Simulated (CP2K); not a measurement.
# Core excitations of 2-acetylthiazole, part 2 of 2

Aim: the absorption lines of gas-phase 2-acetylthiazole (S L₂,₃ edge), atom by atom, and how they depend on functional, basis and the core-level correction.

CP2K 2026.2; core excitations of 2-acetylthiazole by linear-response TDDFT with core-valence separation.

So far. Step 2 (Relaxing the start structure): The optimisation converged. Bond lengths (Å): C1–C2 1.509, C2–O3 1.233, C2–C4 1.482, C4–N5 1.320, C4–S8 1.744, N5–C6 1.366, C6–C7 1.382, C7–S8 1.708, C–H 1.086 to 1.099. Step 4 (GW2X correction, S L₂,₃ edge): The lowest line over the strength cut lies at 167.54 eV, against 164.63 eV (PBEh(45%), aug-cc-pVDZ).

**5. Another functional, S L₂,₃ edge**

Level of this step: core excitations by linear-response TDDFT with core-valence separation, all-electron GAPW, BHandHLYP, spin-orbit coupling (CP2K).

Changed: functional from PBEh(45%) to BHandHLYP.

Input file run.inp:

```
&GLOBAL
  PROJECT mol
  RUN_TYPE ENERGY
  PRINT_LEVEL LOW
  PREFERRED_DIAG_LIBRARY SCALAPACK
&END GLOBAL
&FORCE_EVAL
  &DFT
    BASIS_SET_FILE_NAME EMSL_BASIS_SETS
    POTENTIAL_FILE_NAME POTENTIAL
    AUTO_BASIS RI_XAS MEDIUM
    CHARGE 0
    &MGRID
      CUTOFF 300
      REL_CUTOFF 50
      NGRIDS 5
    &END MGRID
    &QS
      METHOD GAPW
    &END QS
    &POISSON
      PERIODIC NONE
      PSOLVER WAVELET
    &END POISSON
    &SCF
      SCF_GUESS ATOMIC
      EPS_SCF 1.0E-07
      MAX_SCF 60
    &END SCF
    &RELATIVISTIC
      METHOD ZORA
      ZORA_TYPE MP
      TRANSFORMATION ATOM
    &END RELATIVISTIC
    &XC
      &XC_FUNCTIONAL
        &HYB_GGA_XC_BHANDHLYP
        &END HYB_GGA_XC_BHANDHLYP
      &END XC_FUNCTIONAL
      &HF
        FRACTION 0.5
        &MEMORY
          MAX_MEMORY 4800
        &END MEMORY
      &END HF
    &END XC
    &XAS_TDP
      &DONOR_STATES
        DEFINE_EXCITED BY_INDEX
        ATOM_LIST 8
        STATE_TYPES 2p
        N_SEARCH 12
        LOCALIZE
      &END DONOR_STATES
      TAMM_DANCOFF T
      N_EXCITED 16
      EXCITATIONS RCS_SINGLET
      EXCITATIONS RCS_TRIPLET
      SOC
      GRID S 150 200
      &KERNEL
        RI_REGION 3
        &XC_FUNCTIONAL
          &HYB_GGA_XC_BHANDHLYP
          &END HYB_GGA_XC_BHANDHLYP
        &END XC_FUNCTIONAL
        &EXACT_EXCHANGE
          FRACTION 0.5
        &END EXACT_EXCHANGE
      &END KERNEL
    &END XAS_TDP
    &LOCALIZE
    &END LOCALIZE
  &END DFT
  &SUBSYS
    &CELL
      ABC 15 15 15
      PERIODIC NONE
    &END CELL
    &TOPOLOGY
      &CENTER_COORDINATES
      &END CENTER_COORDINATES
    &END TOPOLOGY
    &COORD
      C    -2.262330    0.352724    0.396735
      C    -1.223789   -0.740543    0.449516
      O    -1.471790   -1.895556    0.801202
      C     0.156871   -0.373609    0.056929
      N     0.551152    0.821722   -0.339982
      C     1.888124    0.814844   -0.620141
      C     2.523936   -0.398161   -0.436145
      S     1.415939   -1.579254    0.106875
      H    -3.234277   -0.055335    0.689391
      H    -1.976293    1.176547    1.065912
      H    -2.311428    0.783224   -0.613027
      H     2.371950    1.727752   -0.962089
      H     3.571937   -0.634354   -0.595178
    &END COORD
    &KIND C
      BASIS_SET aug-cc-pVDZ
      POTENTIAL ALL
    &END KIND
    &KIND O
      BASIS_SET aug-cc-pVDZ
      POTENTIAL ALL
    &END KIND
    &KIND N
      BASIS_SET aug-cc-pVDZ
      POTENTIAL ALL
    &END KIND
    &KIND S
      BASIS_SET aug-cc-pVDZ
      POTENTIAL ALL
    &END KIND
    &KIND H
      BASIS_SET aug-cc-pVDZ
      POTENTIAL ALL
    &END KIND
  &END SUBSYS
&END FORCE_EVAL
```

The run is started by

```bash
$ OMP_NUM_THREADS=2 cp2k.psmp -i run.inp -o run.out
```

Numbers of over 12 decimals in the logs are rounded to 6 here.

The log of the run:

```text
 [... SCF ...]
 Total energy:                                              -723.296363
 [...]
  # Start of calculations for donor state of type 2p for atom   8 of kind S
    The following localized MO(s) have been associated with the donor state(s)
    based on the overlap with the components of a minimal STO basis:
                                             Spin   MO index     overlap(sum)
                                                1         10          1.39907
[...]
1        12      1.000
    Calculations done:
    First singlet XAS excitation energy (eV):                164.978621
    First triplet XAS excitation energy (eV):                165.034587
    First SOC XAS excitation energy (eV):                    164.648884
  !===========================================================================!
  !     End of TDDFPT driven X-rays absorption spectroscopy calculations      !
  !===========================================================================!
 ENERGY| Total FORCE_EVAL ( QS ) energy [hartree]           -723.296363
```

The job ended after 2.8 min (2 threads of Arm Neoverse V1, shared host; peak memory 3.2 GiB; 4.9 min of CPU time).

The lowest line over the strength cut lies at 164.65 eV, against 164.63 eV (PBEh(45%), aug-cc-pVDZ).

**6. GW2X on another functional, S L₂,₃ edge**

Changed: functional from PBEh(45%) to BHandHLYP and GW2X switched on. The orbitals of the earlier run with this functional and basis are copied in, so most of the SCF is skipped.

Input file run.inp:

```
&GLOBAL
  PROJECT mol
  RUN_TYPE ENERGY
  PRINT_LEVEL LOW
  PREFERRED_DIAG_LIBRARY SCALAPACK
&END GLOBAL
&FORCE_EVAL
  &DFT
    BASIS_SET_FILE_NAME EMSL_BASIS_SETS
    POTENTIAL_FILE_NAME POTENTIAL
    AUTO_BASIS RI_XAS MEDIUM
    CHARGE 0
    &MGRID
      CUTOFF 300
      REL_CUTOFF 50
      NGRIDS 5
    &END MGRID
    &QS
      METHOD GAPW
    &END QS
    &POISSON
      PERIODIC NONE
      PSOLVER WAVELET
    &END POISSON
    &SCF
      SCF_GUESS RESTART
      EPS_SCF 1.0E-07
      MAX_SCF 60
    &END SCF
    &RELATIVISTIC
      METHOD ZORA
      ZORA_TYPE MP
      TRANSFORMATION ATOM
    &END RELATIVISTIC
    &XC
      &XC_FUNCTIONAL
        &HYB_GGA_XC_BHANDHLYP
        &END HYB_GGA_XC_BHANDHLYP
      &END XC_FUNCTIONAL
      &HF
        FRACTION 0.5
        &MEMORY
          MAX_MEMORY 4800
        &END MEMORY
      &END HF
    &END XC
    &XAS_TDP
      &DONOR_STATES
        DEFINE_EXCITED BY_INDEX
        ATOM_LIST 8
        STATE_TYPES 2p
        N_SEARCH 12
        LOCALIZE
      &END DONOR_STATES
      TAMM_DANCOFF T
      N_EXCITED 16
      EXCITATIONS RCS_SINGLET
      EXCITATIONS RCS_TRIPLET
      SOC
      GRID S 150 200
      &KERNEL
        RI_REGION 3
        &XC_FUNCTIONAL
          &HYB_GGA_XC_BHANDHLYP
          &END HYB_GGA_XC_BHANDHLYP
        &END XC_FUNCTIONAL
        &EXACT_EXCHANGE
          FRACTION 0.5
        &END EXACT_EXCHANGE
      &END KERNEL
      &GW2X
      &END GW2X
    &END XAS_TDP
    &LOCALIZE
    &END LOCALIZE
  &END DFT
  &SUBSYS
    &CELL
      ABC 15 15 15
      PERIODIC NONE
    &END CELL
    &TOPOLOGY
      &CENTER_COORDINATES
      &END CENTER_COORDINATES
    &END TOPOLOGY
    &COORD
      C    -2.262330    0.352724    0.396735
      C    -1.223789   -0.740543    0.449516
      O    -1.471790   -1.895556    0.801202
      C     0.156871   -0.373609    0.056929
      N     0.551152    0.821722   -0.339982
      C     1.888124    0.814844   -0.620141
      C     2.523936   -0.398161   -0.436145
      S     1.415939   -1.579254    0.106875
      H    -3.234277   -0.055335    0.689391
      H    -1.976293    1.176547    1.065912
      H    -2.311428    0.783224   -0.613027
      H     2.371950    1.727752   -0.962089
      H     3.571937   -0.634354   -0.595178
    &END COORD
    &KIND C
      BASIS_SET aug-cc-pVDZ
      POTENTIAL ALL
    &END KIND
    &KIND O
      BASIS_SET aug-cc-pVDZ
      POTENTIAL ALL
    &END KIND
    &KIND N
      BASIS_SET aug-cc-pVDZ
      POTENTIAL ALL
    &END KIND
    &KIND S
      BASIS_SET aug-cc-pVDZ
      POTENTIAL ALL
    &END KIND
    &KIND H
      BASIS_SET aug-cc-pVDZ
      POTENTIAL ALL
    &END KIND
  &END SUBSYS
&END FORCE_EVAL
```

The log of the run:

```text
 [... SCF ...]
 Total energy:                                              -723.296363
 [...]
  # Start of calculations for donor state of type 2p for atom   8 of kind S
    The following localized MO(s) have been associated with the donor state(s)
    based on the overlap with the components of a minimal STO basis:
                                             Spin   MO index     overlap(sum)
                                                1         10          1.39907
[...]
First SOC XAS excitation energy (eV):                    166.200112
    Ionization potentials for XPS (GW2X + SOC):              172.963117
                                                             171.885792
                                                             171.796994
  !===========================================================================!
  !     End of TDDFPT driven X-rays absorption spectroscopy calculations      !
  !===========================================================================!
 ENERGY| Total FORCE_EVAL ( QS ) energy [hartree]           -720.848619
```

Wall time 52 s (2 threads); peak memory 3.4 GiB.

The closing ENERGY line (-720.849 Ha) differs from the SCF total energy (-723.296 Ha); it is printed after the GW2X step and isn't used here.

The lowest line over the strength cut lies at 166.20 eV, against 164.63 eV (PBEh(45%), aug-cc-pVDZ).

Core ionisation energies at this level: S8 171.80/171.89/172.96 eV; the 2p½ level lies 1.12 eV above the 2p3/2 pair.

**7. Another basis, S L₂,₃ edge**

Changed: basis from aug-cc-pVDZ to 6-31G*.

Input file run.inp:

```
&GLOBAL
  PROJECT mol
  RUN_TYPE ENERGY
  PRINT_LEVEL LOW
  PREFERRED_DIAG_LIBRARY SCALAPACK
&END GLOBAL
&FORCE_EVAL
  &DFT
    BASIS_SET_FILE_NAME EMSL_BASIS_SETS
    POTENTIAL_FILE_NAME POTENTIAL
    AUTO_BASIS RI_XAS MEDIUM
    CHARGE 0
    &MGRID
      CUTOFF 300
      REL_CUTOFF 50
      NGRIDS 5
    &END MGRID
    &QS
      METHOD GAPW
    &END QS
    &POISSON
      PERIODIC NONE
      PSOLVER WAVELET
    &END POISSON
    &SCF
      SCF_GUESS ATOMIC
      EPS_SCF 1.0E-07
      MAX_SCF 60
    &END SCF
    &RELATIVISTIC
      METHOD ZORA
      ZORA_TYPE MP
      TRANSFORMATION ATOM
    &END RELATIVISTIC
    &XC
      &XC_FUNCTIONAL
        &HYB_GGA_XC_PBEH
          _BETA 0.45
        &END HYB_GGA_XC_PBEH
      &END XC_FUNCTIONAL
      &HF
        FRACTION 0.45
        &MEMORY
          MAX_MEMORY 4800
        &END MEMORY
      &END HF
    &END XC
    &XAS_TDP
      &DONOR_STATES
        DEFINE_EXCITED BY_INDEX
        ATOM_LIST 8
        STATE_TYPES 2p
        N_SEARCH 12
        LOCALIZE
      &END DONOR_STATES
      TAMM_DANCOFF T
      N_EXCITED 16
      EXCITATIONS RCS_SINGLET
      EXCITATIONS RCS_TRIPLET
      SOC
      GRID S 150 200
      &KERNEL
        RI_REGION 3
        &XC_FUNCTIONAL
          &HYB_GGA_XC_PBEH
            _BETA 0.45
          &END HYB_GGA_XC_PBEH
        &END XC_FUNCTIONAL
        &EXACT_EXCHANGE
          FRACTION 0.45
        &END EXACT_EXCHANGE
      &END KERNEL
    &END XAS_TDP
    &LOCALIZE
    &END LOCALIZE
  &END DFT
  &SUBSYS
    &CELL
      ABC 15 15 15
      PERIODIC NONE
    &END CELL
    &TOPOLOGY
      &CENTER_COORDINATES
      &END CENTER_COORDINATES
    &END TOPOLOGY
    &COORD
      C    -2.262330    0.352724    0.396735
      C    -1.223789   -0.740543    0.449516
      O    -1.471790   -1.895556    0.801202
      C     0.156871   -0.373609    0.056929
      N     0.551152    0.821722   -0.339982
      C     1.888124    0.814844   -0.620141
      C     2.523936   -0.398161   -0.436145
      S     1.415939   -1.579254    0.106875
      H    -3.234277   -0.055335    0.689391
      H    -1.976293    1.176547    1.065912
      H    -2.311428    0.783224   -0.613027
      H     2.371950    1.727752   -0.962089
      H     3.571937   -0.634354   -0.595178
    &END COORD
    &KIND C
      BASIS_SET 6-31G*
      POTENTIAL ALL
    &END KIND
    &KIND O
      BASIS_SET 6-31G*
      POTENTIAL ALL
    &END KIND
    &KIND N
      BASIS_SET 6-31G*
      POTENTIAL ALL
    &END KIND
    &KIND S
      BASIS_SET 6-31G*
      POTENTIAL ALL
    &END KIND
    &KIND H
      BASIS_SET 6-31G*
      POTENTIAL ALL
    &END KIND
  &END SUBSYS
&END FORCE_EVAL
```

The log of the run:

```text
 [... SCF ...]
 Total energy:                                              -722.972226
 [...]
  # Start of calculations for donor state of type 2p for atom   8 of kind S
    The following localized MO(s) have been associated with the donor state(s)
    based on the overlap with the components of a minimal STO basis:
                                             Spin   MO index     overlap(sum)
                                                1         10          1.39119
[...]
1        12      1.000
    Calculations done:
    First singlet XAS excitation energy (eV):                163.659267
    First triplet XAS excitation energy (eV):                163.409794
    First SOC XAS excitation energy (eV):                    163.088600
  !===========================================================================!
  !     End of TDDFPT driven X-rays absorption spectroscopy calculations      !
  !===========================================================================!
 ENERGY| Total FORCE_EVAL ( QS ) energy [hartree]           -722.972226
```

Elapsed: 81 s, on 2 threads; peak memory 1.8 GiB.

The lowest line over the strength cut lies at 163.28 eV, against 164.63 eV (PBEh(45%), aug-cc-pVDZ).

| atom | energy (eV) | states | strength, one atom |
| --- | --- | --- | --- |
| S8 (bonded to 2 C) | 163.28 | 2 | 0.0004 |
|  | 164.20 | 1 | 0.0031 |
|  | 164.39 | 1 | 0.0005 |
|  | 164.59 | 1 | 0.0020 |

**8. The S L₂,₃ edge level by level**

| level | exact exchange (%) | S8 (eV) |
| --- | --- | --- |
| PBEh(45%) | 45 | 164.8 |
| BHandHLYP | 50 | 165.3 |
| PBEh(45%) + GW2X | 45 | 167.7 |
| BHandHLYP + GW2X | 50 | 166.9 |

First maxima of the broadened partial spectra.

**9. Summary of results**

```json
{
  "S L₂,₃ edge, leading lines, PBEh(45%) + GW2X": "S8 169.00 eV"
}
```

In words: Lines are vertical, at one geometry, with no vibrational structure. GW2X ionisation energies and lines can be off by 1 to 2 eV either way, and a good line position may hide errors that cancel. Rydberg lines, and the discretised continuum above threshold, depend on the basis and the box.

[Banner, clock and machine lines of the logs are left out without a mark of their own.]

[Logs are printed without paths, hosts, clocks, repeated set-up lines and the standing remarks that a program may print on its own settings, such as how far it seeks lower states.]

[Hosts, paths, dates, database ids (printed as entryN), source tags and the programs' standing remarks are cut or masked in the printed files.]
